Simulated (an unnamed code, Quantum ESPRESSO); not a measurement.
# Mode couplings of Cs (Im-3m) in a second program

Aim: mode couplings and λ of Cs (Im-3m) by double-delta sums in Quantum ESPRESSO.

Calculated with the unnamed code and Quantum ESPRESSO 7.5; DFT PBE, scalar-relativistic, plane waves, PAW, in the first sound run; inputs show where later runs differ.

## 1. Starting point

The structure is cubic, space group Im-3m (No. 229). Conventional cell: a = 6.067 Å, b = 6.067 Å, c = 6.067 Å, α = 90.00°, β = 90.00°, γ = 90.00°.

## 2. Relaxation

Lattice constant and positions set the bands and the force constants, so the cell is relaxed first.

Contents of input.yaml:

```yaml
crystal:
  lattice:
    - [-3.0335, 3.0335, 3.0335]
    - [3.0335, -3.0335, 3.0335]
    - [3.0335, 3.0335, -3.0335]
  atoms:
    - { symbol: Cs, position: [0.0, 0.0, 0.0] }
kpoints:
  mp_grid: { grid: [8, 8, 8] }
hamiltonian:
  xc: pbe
scf:
  occupations: { method: gaussian, width: 0.1 }
output:
  forces: true
  stress: true
  eigenvalues: true
relax:
  adjacent_minimum: "off"
  f_tol: 0.005
  max_steps: 80
  cell: { stress_tol: 0.05 }
```

Started as:

```bash
> dft run input.yaml --threads 4 --pin off --max-ram 8192MiB --backend cpu --events-out ev --progress --plain --runs-dir out
```

Numbers of over 12 decimals in the logs are rounded to 6 here.

Output:

```text
[the first part of the log is left out]
  E_local      = -396.581278  (includes V_loc(G=0)·N_el)
  E_nonlocal   = 30.215028
  E_hartree    = 139.079829
  E_xc         = -172.849736
  E_vxc        = -124.505313  (∫ρ·V_xc dr)
  E_paw        = -5066.757604  (= ΣΔE_a)
  E_vpaw       = -20.819101  (= ΣTr[D̂ρ^β])
  E_aug_tail   = -0.000001  (compensation charges beyond the density's cutoff)
  E_ewald      = -344.576236
  E_smearing   = -0.010103  (= −TS)
  E_closure    = 0.000000  (closes the sum)
  Σ components = -5670.763311   (vs F -5670.763311, Δ=0.00e0)
--- Forces (eV/Å), atoms counted from 1 ---
  atom   1  Cs     0.00000000    -0.00000000     0.00000000
  max |Σ_I F_I| component: 6.16e-32 eV/Å
--- Stress (GPa, compression-positive) ---
        0.004344      -0.000000       0.000000
       -0.000000       0.004344      -0.000000
       -0.000000      -0.000000       0.004344
  P = ⅓ Tr σ = 0.0043 GPa (0.043 kbar)
--- Band table (eV; the first three rows and the last of 29) ---
  k-point 0: bands = ["-21.7004", "-8.4479", "-8.4479", "-8.4479", "0.5000", "4.6434", "4.6434", "4.6434", "5.4914"]
  k-point 1: bands = ["-21.6995", "-8.4676", "-8.4543", "-8.4479", "0.6688", "4.4577", "4.4676", "4.8108", "5.2834"]
  k-point 2: bands = ["-21.6973", "-8.5141", "-8.4697", "-8.4480", "1.1378", "3.8851", "4.1433", "5.3016", "5.3383"]
  k-point 28: bands = ["-21.6893", "-8.5408", "-8.5408", "-8.5408", "2.8239", "2.8239", "5.1153", "5.1153", "5.1153"]
--- Relaxed structure (3 steps of the walk, 3 accepted, 1 SCFs on fresh bases) ---
  F+E_penalty+E_count = -5670.76331148 eV   max|allowed force component| = 0.000e0 eV/Å   (the final SCF, on the basis selected at the relaxed cell)
  cell:  # Å, volume = 116.8327 Å³
    - [-3.079650, 3.079650, 3.079650]
    - [3.079650, -3.079650, 3.079650]
    - [3.079650, 3.079650, -3.079650]
  atoms:
    - { symbol: Cs, position: [0.0, 0.0, 0.0] }
```

It took 1.9 s on 4 threads of Arm Neoverse V2, shared host; peak memory 0.37 GiB; 6.7 s of CPU time.

Step by step:

| step | energy less that of the first step (eV) | largest force component (eV/Å) | pressure (GPa) | volume (Å³) |
| --- | --- | --- | --- | --- |
| 1 | 0.0000 | 0.0000 | 0.10 | 111.66 |
| 2 | -0.0002 | 0.0000 | 0.09 | 112.04 |
| 3 | -0.0016 | 0.0000 | 0.00 | 116.83 |
| 4 | -0.0016 | 0.0000 | 0.00 | 116.83 |

The log counts 1 steps on a newly chosen plane-wave basis, not all of them marked here; energy and pressure can jump at such steps.

```
conventional cell, symmetrised  before   after  change
                         a (Å)   6.067   6.159  +1.5 %
                         b (Å)   6.067   6.159  +1.5 %
                         c (Å)   6.067   6.159  +1.5 %
              volume (Å³/atom)  111.66  116.83  +4.6 %
```

The relaxed structure:

```
Cs
1.0
    -3.07965    3.07965    3.07965
     3.07965   -3.07965    3.07965
     3.07965    3.07965   -3.07965
Cs
1
Direct
  0.00000 0.00000 0.00000
```

This step gave:

```yaml
pressure: 0.004344 GPa
volume_per_atom: 116.8 Å³
metallic_on_mesh: yes
gap_on_the_k_mesh: 0 eV
```

The largest force is now zero by symmetry and the largest stress component 0.0043 GPa.

## 3. Second program, ground state

ph.x needs a tightly converged ground state on the same k mesh; the cell is that of the step before.

This step: DFT PBE, scalar-relativistic, plane waves, GBRV ultrasoft pseudopotentials (Quantum ESPRESSO 7.5).

Contents of pw.in:

```
&CONTROL
  calculation = 'scf'
  prefix      = 'x'
  outdir      = './tmp'
  pseudo_dir  = './pseudo'
  tprnfor     = .true.
  tstress     = .true.
/
&SYSTEM
  ibrav       = 0
  nat         = 1
  ntyp        = 1
  ecutwfc     = 45.0
  ecutrho     = 360.0
  occupations = 'smearing'
  smearing    = 'fd'
  degauss     = 0.00734986
  nbnd        = 11
/
&ELECTRONS
  conv_thr    = 1.0d-11
  mixing_beta = 0.5
/
ATOMIC_SPECIES
 Cs    132.9055  Cs.upf
CELL_PARAMETERS angstrom
    -3.079650414    3.079650414    3.079650414
     3.079650414   -3.079650414    3.079650414
     3.079650414    3.079650414   -3.079650414
ATOMIC_POSITIONS crystal
 Cs     0.000000000   0.000000000   0.000000000
K_POINTS automatic
 8 8 8 0 0 0
```

Started as:

```bash
> OMP_NUM_THREADS=1 mpirun -n 4 pw.x -nk 4 -in pw.in > pw.x.log
```

Output:

```text
Program PWSCF v.7.5

     This program is part of the open-source Quantum ESPRESSO suite
     for quantum simulation of materials; please cite
         "P. Giannozzi et al., J. Phys.:Condens. Matter 21 395502 (2009);
         "P. Giannozzi et al., J. Phys.:Condens. Matter 29 465901 (2017);
         "P. Giannozzi et al., J. Chem. Phys. 152 154105 (2020);
     in publications or presentations arising from this work. More details at

     Message from routine setup:
     using ibrav=0 with symmetry is DISCOURAGED, use correct ibrav instead

     G-vector sticks info
     --------------------
     sticks:   dense  smooth     PW     G-vecs:    dense   smooth      PW
     Sum        2751    1375    451                90927    32181    5979

     Using Slab Decomposition

     bravais-lattice index     =            0
     lattice parameter (alat)  =      10.0800  a.u.
     unit-cell volume          =     788.4258 (a.u.)^3
     number of atoms/cell      =            1
     number of atomic types    =            1
     number of electrons       =         9.00
     number of Kohn-Sham states=           11
     kinetic-energy cutoff     =      45.0000  Ry
     charge density cutoff     =     360.0000  Ry
     scf convergence threshold =      1.0E-11
     mixing beta               =       0.5000
     number of iterations used =            8  plain     mixing
     Exchange-correlation= SLA  PW   PBE  PBE
                           (   1   4   3   4   0   0   0)

     celldm(1)=  10.080009  celldm(2)=   0.000000  celldm(3)=   0.000000
     celldm(4)=   0.000000  celldm(5)=   0.000000  celldm(6)=   0.000000

     crystal axes: (cart. coord. in units of alat)
               a(1) = (  -0.577350   0.577350   0.577350 )
               a(2) = (   0.577350  -0.577350   0.577350 )
               a(3) = (   0.577350   0.577350  -0.577350 )

     reciprocal axes: (cart. coord. in units 2 pi/alat)
               b(1) = ( -0.000000  0.866025  0.866025 )
               b(2) = (  0.866025 -0.000000  0.866025 )
               b(3) = (  0.866025  0.866025  0.000000 )

     PseudoPot. # 1 for Cs read from file:
     ./pseudo/Cs.upf
     Pseudo is Ultrasoft + core correction, Zval =  9.0
     Using radial grid of  905 points,  6 beta functions with:
                l(1) =   0
                l(2) =   0
                l(3) =   1
                l(4) =   1
                l(5) =   2
                l(6) =   2
     Q(r) pseudized with  6 coefficients,  rinner =    1.500   1.500   1.500
                                                       1.500   1.500

     atomic species   valence    mass     pseudopotential
     Cs                9.00   132.90550     Cs( 1.00)

     48 Sym. Ops., with inversion, found

   Cartesian axes

     site n.     atom                  positions (alat units)
         1        Cs     tau(   1) = (   0.0000000   0.0000000   0.0000000  )

     number of k points=    29  Fermi-Dirac smearing, width (Ry)=  0.0073
                       cart. coord. in units 2pi/alat
        k(    1) = (   0.0000000   0.0000000   0.0000000), wk =   0.0039062
        k(    2) = (   0.1082532   0.1082532   0.0000000), wk =   0.0468750
        k(    3) = (   0.2165064   0.2165064   0.0000000), wk =   0.0468750
        k(    4) = (   0.3247595   0.3247595   0.0000000), wk =   0.0468750
        k(    5) = (  -0.4330127  -0.4330127   0.0000000), wk =   0.0234375
        k(    6) = (   0.2165064   0.1082532   0.1082532), wk =   0.0937500
        k(    7) = (   0.3247595   0.2165064   0.1082532), wk =   0.1875000
        k(    8) = (   0.4330127   0.3247595   0.1082532), wk =   0.1875000
        k(    9) = (   0.4330127   0.2165064   0.2165064), wk =   0.0937500
        k(   10) = (   0.5412659   0.3247595   0.2165064), wk =   0.0937500
        k(   11) = (   0.2165064   0.2165064   0.2165064), wk =   0.0312500
        k(   12) = (   0.3247595   0.3247595   0.2165064), wk =   0.0937500
        k(   13) = (   0.4330127   0.4330127   0.2165064), wk =   0.0468750
        k(   14) = (   0.0000000   0.0000000   0.2165064), wk =   0.0234375
        k(   15) = (   0.4330127   0.3247595   0.3247595), wk =   0.0937500
        k(   16) = (   0.0000000  -0.1082532   0.3247595), wk =   0.0937500
[...]
k(   22) = (   0.4330127   0.4330127   0.4330127), wk =   0.0078125
        k(   23) = (   0.0000000   0.0000000   0.4330127), wk =   0.0234375
        k(   24) = (  -0.0000000  -0.1082532   0.5412659), wk =   0.0937500
        k(   25) = (  -0.8660254  -0.2165064  -0.2165064), wk =   0.0468750
        k(   26) = (  -0.7577722  -0.1082532  -0.2165064), wk =   0.0937500
        k(   27) = (  -0.0000000  -0.0000000   0.6495191), wk =   0.0234375
        k(   28) = (  -0.8660254  -0.1082532  -0.1082532), wk =   0.0468750
        k(   29) = (  -0.8660254  -0.8660254  -0.8660254), wk =   0.0039062

     Dense  grid:    90927 G-vectors     FFT dimensions: (  64,  64,  64)

     Smooth grid:    32181 G-vectors     FFT dimensions: (  45,  45,  45)

     Initial potential from superposition of free atoms

     starting charge       8.9606, renormalised to       9.0000
     Starting wfcs are   13 randomized atomic wfcs

     Self-consistent Calculation

     iteration #  1     ecut=    45.00 Ry     beta= 0.50
     Davidson diagonalization with overlap
     ethr =  1.00E-02,  avg # of iterations =  3.7

     Threshold (ethr) on eigenvalues was too large:
     Diagonalizing with lowered threshold

     Davidson diagonalization with overlap
     ethr =  1.50E-05,  avg # of iterations =  6.2

     total energy              =     -63.06664057 Ry
     estimated scf accuracy    <       0.00141514 Ry

     iteration #  2     ecut=    45.00 Ry     beta= 0.50
     Davidson diagonalization with overlap
     ethr =  1.57E-05,  avg # of iterations =  1.9

     total energy              =     -63.06681559 Ry
     estimated scf accuracy    <       0.00015031 Ry

     iteration #  3     ecut=    45.00 Ry     beta= 0.50
     Davidson diagonalization with overlap
     ethr =  1.67E-06,  avg # of iterations =  3.4

     total energy              =     -63.06684637 Ry
     estimated scf accuracy    <       0.00001741 Ry

     iteration #  4     ecut=    45.00 Ry     beta= 0.50
     Davidson diagonalization with overlap
     ethr =  1.93E-07,  avg # of iterations =  1.7

     total energy              =     -63.06684856 Ry
     estimated scf accuracy    <       0.00000014 Ry

     iteration #  5     ecut=    45.00 Ry     beta= 0.50
     Davidson diagonalization with overlap
     ethr =  1.55E-09,  avg # of iterations =  5.0

     total energy              =     -63.06684895 Ry
     estimated scf accuracy    <       0.00000004 Ry

     iteration #  6     ecut=    45.00 Ry     beta= 0.50
     Davidson diagonalization with overlap
     ethr =  4.99E-10,  avg # of iterations =  2.0

     total energy              =     -63.06684897 Ry
     estimated scf accuracy    <          3.2E-09 Ry

     iteration #  7     ecut=    45.00 Ry     beta= 0.50
     Davidson diagonalization with overlap
     ethr =  3.50E-11,  avg # of iterations =  3.7

     total energy              =     -63.06684898 Ry
     estimated scf accuracy    <          6.1E-10 Ry

     iteration #  8     ecut=    45.00 Ry     beta= 0.50
     Davidson diagonalization with overlap
     ethr =  6.80E-12,  avg # of iterations =  2.1

     total energy              =     -63.06684898 Ry
     estimated scf accuracy    <          1.3E-11 Ry

     iteration #  9     ecut=    45.00 Ry     beta= 0.50
     Davidson diagonalization with overlap
     ethr =  1.49E-13,  avg # of iterations =  3.8

     End of self-consistent calculation

          k = 0.0000 0.0000 0.0000 (  4093 PWs)   bands (ev):

   -21.6950  -8.4398  -8.4398  -8.4398   0.5131   4.6593   4.6593   4.6593
     5.5060   5.5060   7.4286

          k = 0.1083 0.1083 0.0000 (  4037 PWs)   bands (ev):

   -21.6941  -8.4594  -8.4462  -8.4398   0.6819   4.4732   4.4834   4.8267
     5.2982   5.4751   7.6561

          k = 0.2165 0.2165 0.0000 (  4020 PWs)   bands (ev):

   -21.6919  -8.5058  -8.4615  -8.4398   1.1509   3.8996   4.1589   5.3176
     5.3535   5.4928   7.6442

          k = 0.3248 0.3248 0.0000 (  4006 PWs)   bands (ev):

   -21.6897  -8.5510  -8.4767  -8.4399   1.7920   3.3473   3.9109   5.4302
     5.6838   6.0953   6.8981

          k =-0.4330-0.4330 0.0000 (  4010 PWs)   bands (ev):

   -21.6888  -8.5694  -8.4830  -8.4399   2.2184   3.0295   3.8219   5.3376
     5.9494   6.4026   6.9025

          k = 0.2165 0.1083 0.1083 (  4022 PWs)   bands (ev):

   -21.6925  -8.4913  -8.4535  -8.4444   1.0025   4.1068   4.2121   5.1515
     5.1573   5.6431   7.9309

          k = 0.3248 0.2165 0.1083 (  4009 PWs)   bands (ev):

   -21.6904  -8.5320  -8.4720  -8.4463   1.5744   3.5858   3.9222   5.2472
     5.7051   5.8103   7.1057

          k = 0.4330 0.3248 0.1083 (  4025 PWs)   bands (ev):

   -21.6888  -8.5592  -8.4868  -8.4467   2.2061   3.1312   3.7584   5.2337
     5.8630   6.3613   6.9113

          k = 0.4330 0.2165 0.2165 (  4018 PWs)   bands (ev):

   -21.6888  -8.5458  -8.4942  -8.4532   2.1944   3.2997   3.6043   5.3743
     5.5450   6.1548   6.9160

          k = 0.5413 0.3248 0.2165 (  4018 PWs)   bands (ev):

   -21.6882  -8.5453  -8.5107  -8.4549   2.7229   3.0263   3.3986   5.2781
     5.8061   5.8280   7.1402

          k = 0.2165 0.2165 0.2165 (  4006 PWs)   bands (ev):

   -21.6909  -8.5250  -8.4555  -8.4555   1.4468   3.7737   3.7737   5.5965
     5.5965   5.6414   7.5018

          k = 0.3248 0.3248 0.2165 (  4011 PWs)   bands (ev):

   -21.6893  -8.5452  -8.4796  -8.4574   2.0864   3.3470   3.5814   5.5716
     5.8626   5.8631   6.9576

          k = 0.4330 0.4330 0.2165 (  4012 PWs)   bands (ev):

   -21.6886  -8.5499  -8.4933  -8.4583   2.5730   3.0369   3.5196   5.2527
     5.9847   5.9872   7.0762

          k = 0.0000 0.0000 0.2165 (  4025 PWs)   bands (ev):

   -21.6932  -8.4644  -8.4527  -8.4527   0.8464   4.4803   4.4803   4.7160
     4.8474   5.7739   8.1722

          k = 0.4330 0.3248 0.3248 (  4006 PWs)   bands (ev):

   -21.6886  -8.5347  -8.5008  -8.4698   2.7300   3.1908   3.3030   5.0283
     5.8705   5.9910   7.1913

          k = 0.0000-0.1083 0.3248 (  4028 PWs)   bands (ev):

   -21.6911  -8.5044  -8.4684  -8.4552   1.3041   3.9141   4.2564   4.7025
     5.2731   5.8926   7.1693

          k =-0.0000-0.2165 0.4330 (  4030 PWs)   bands (ev):

[...]
k = 0.1083-0.1083 0.4330 (  4012 PWs)   bands (ev):

[...]
k =-0.8660-0.3248-0.3248 (  4016 PWs)   bands (ev):

[...]
k =-0.7578-0.2165-0.3248 (  4024 PWs)   bands (ev):

[...]
k =-0.6495-0.2165-0.2165 (  4018 PWs)   bands (ev):

[...]
k = 0.4330 0.4330 0.4330 (  4012 PWs)   bands (ev):

   -21.6885  -8.5035  -8.5035  -8.5035   3.1616   3.1616   3.1616   4.5032
     6.0270   6.0270   7.4438

          k = 0.0000 0.0000 0.4330 (  4004 PWs)   bands (ev):

   -21.6891  -8.5078  -8.4849  -8.4849   1.7243   3.7123   4.3978   4.3978
     5.3825   5.5391   7.1751

          k =-0.0000-0.1083 0.5413 (  4025 PWs)   bands (ev):

   -21.6872  -8.5365  -8.5012  -8.4882   2.2960   3.2755   4.3761   4.3883
     5.2349   5.9644   7.2941

          k =-0.8660-0.2165-0.2165 (  4020 PWs)   bands (ev):

   -21.6864  -8.5510  -8.5079  -8.4869   2.7807   2.9213   4.1607   4.3409
     5.5608   6.7280   6.7396

          k =-0.7578-0.1083-0.2165 (  4024 PWs)   bands (ev):

   -21.6859  -8.5407  -8.5229  -8.4930   2.7694   3.0394   3.9086   4.9074
     5.1935   6.4444   6.6977

          k =-0.0000-0.0000 0.6495 (  4024 PWs)   bands (ev):

   -21.6854  -8.5296  -8.5183  -8.5183   2.6602   3.0602   4.6953   4.7216
     4.7216   6.1261   7.3971

          k =-0.8660-0.1083-0.1083 (  4032 PWs)   bands (ev):

   -21.6846  -8.5379  -8.5253  -8.5192   2.8600   2.8980   4.4791   4.8426
     5.2555   6.6147   6.6181

          k =-0.8660-0.8660-0.8660 (  4028 PWs)   bands (ev):

   -21.6839  -8.5325  -8.5325  -8.5325   2.8381   2.8381   5.1291   5.1291
     5.1291   6.5752   6.5752

     the Fermi energy is     2.1698 ev

!    total energy              =     -63.06684898 Ry
     estimated scf accuracy    <          2.3E-12 Ry
     smearing contrib. (-TS)   =      -0.00316759 Ry
     internal energy E=F+TS    =     -63.06368139 Ry

     The total energy is F=E-TS. E is the sum of the following terms:
     one-electron contribution =     -17.72232836 Ry
     hartree contribution      =      10.12108354 Ry
     xc contribution           =     -30.13655035 Ry
     ewald contribution        =     -25.32588622 Ry

     convergence has been achieved in   9 iterations

     Forces acting on atoms (cartesian axes, Ry/au):

     atom    1 type  1   force =     0.00000000    0.00000000    0.00000000

     Total force =     0.000000     Total SCF correction =     0.000000

     Computing stress (Cartesian axis) and pressure

          total   stress  (Ry/bohr**3)                   (kbar)     P=       -0.02
  -0.00000012   0.00000000   0.00000000           -0.02        0.00        0.00
   0.00000000  -0.00000012  -0.00000000            0.00       -0.02       -0.00
   0.00000000   0.00000000  -0.00000012            0.00        0.00       -0.02

     Writing all to output data dir ./tmp/x.save/ :
     XML data file, charge density, pseudopotentials, collected wavefunctions

   JOB DONE.
```

This step gave:

```yaml
pressure: -0.002 GPa
```

With these potentials, mesh and smearing the cell is at -0.002 GPa.

(Part 1 of 2 ends here.)

[Logs are printed without paths, hosts, clocks, repeated set-up lines and the standing remarks that a program may print on its own settings, such as how far it seeks lower states.]

[Hosts, paths, dates, database ids (printed as entryN), source tags and the programs' standing remarks are cut or masked in the printed files.]
